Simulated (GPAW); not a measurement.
**propane-1,3-dithiol between two Ag chains: converging a transmission**

The cell holds 23 atoms: 12 Ag, 2 S, 6 H and 3 C. Its edges and angles: a = 11.685 Å, b = 11.880 Å, c = 37.471 Å, α = 90.0°, β = 90.0°, γ = 90.0°. Regions: left lead, 6 atoms (6 Ag); channel, 11 atoms (2 S, 6 H and 3 C); right lead, 6 atoms (6 Ag). Vacuum lies along a and b. The structure is stacked along c, and the current runs across the ab planes.

* method: GPAW LCAO, PAW setups; Landauer transmission from Green's functions with principal layers (ASE), zero bias (and 1 further level or step)
* program: GPAW 26.7.0
* settings of one run: DZP basis, PBE, grid spacing 0.2 Å, smearing width 0.1 eV, energies (-3, 3, 0.075) eV, broadening 0.0001 eV, 1×1×2 SCF mesh, 11 k-points along the leads, period 10.64 Å, temperature 300 K, bias (0.1, 0.2, 0.5, 1, 1.5, 2) V
* cost: 16 runs, 26 min in all on 2 threads of Arm Neoverse V2, shared host (the runs of this entry)
* notes: The geometry was built from estimated bond lengths and not relaxed, so the numbers describe this model structure. Semilocal functionals put molecular levels too near the Fermi level, so such conductances usually come out too high, and chain electrodes have a sharper density of states than real ones. The currents use the zero-bias T(E) throughout, which holds only while the bias is small against the distance to the nearest feature. Within about eight thermal energies of the Fermi level ln T(E) bends sharply from one computed energy to the next, or the lead’s channel count changes, so the thermal averages, above all the thermopower, rest on an interpolation that may be rough.
* conductance at the base settings: 0.171 G₀
* range over the k-points along the junction cell (1 to 6): 0.165 to 0.171 G₀
* range over the width of the vacuum box (7.7 to 15.7 Å): 0.171 to 0.188 G₀
* range over the energy step (0.0125 to 0.2 eV): 0.140 to 0.173 G₀
* range over the broadening (1.0e-6 to 0.05 eV): 0.0480 to 0.171 G₀

At the base settings the conductance, averaged at 300 K, is 0.171 G₀. In the k-points along the junction cell, 2 already gives the conductance within 3 % of the finest value tried; currents at finite bias may need more.

[Hosts, paths, dates, database ids (printed as entryN), source tags and the programs' standing remarks are cut or masked in the printed files.]
